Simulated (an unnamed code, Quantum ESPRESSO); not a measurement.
# 1T-SnS2 on 2H-WTe2, AA stacking: the dipole at a withheld member of a series

Method. Quantum ESPRESSO 7.5, PBE, GBRV ultrasoft. Cell and atoms are relaxed without a field with a D3(BJ) correction and then held. Sawtooth field with dipole correction, 17 Å of vacuum in the starting cell, Fermi-Dirac smearing of 0.002 Ry; bands along a path at each field. The series steps the field along the normal.

| field along the normal | dipole (e Å) |
| --- | --- |
| 0 V/Å | −0.023 |
| 0.05 V/Å | 0.013 |
| 0.1 V/Å | 0.049 |
| 0.2 V/Å | 0.120 |
| 0.3 V/Å | 0.192 |

To predict: What is the dipole at 0.4 V/Å?

By hand: The rows at 0.2 V/Å and 0.3 V/Å give a slope of (0.192 − (0.120))/(0.3 − (0.2)) = 0.72, so a straight line gives 0.264 e Å. A parabola through these and the row at 0.1 V/Å gives 0.265 e Å.

What the calculation gave: 0.263 e Å. The line misses by +0.001 and the parabola by +0.002 e Å. Both misses are under 5 % of the step from the nearer row.

Caveats: Ions are held; semilocal gaps are too small; in strong fields empty levels can belong to the vacuum; one stacking. The layers share one strained lattice. Members without a usable value, or on the other side of zero field or charge, are not listed.

Wall times in the study that this comes from, which may hold more runs than are used here (PBE, SnTe2WS2, 6 atoms), all on 4 MPI ranks of Arm Neoverse V1, shared host:

| program | run | k-mesh | cutoff | runs | wall time |
| --- | --- | --- | --- | --- | --- |
| Quantum ESPRESSO's pw.x | SCF | 12×12×1 | 40 Ry | 11 | 3 to 12 min each |
| Quantum ESPRESSO's pp.x | post-processing | – | – | 11 | 1.6 s each |
| Quantum ESPRESSO's pw.x | bands at fixed density | – | 40 Ry | 11 | 51 to 57 s each |

Each time is that of one step. Some steps read the files of earlier runs, which need not all be listed here.
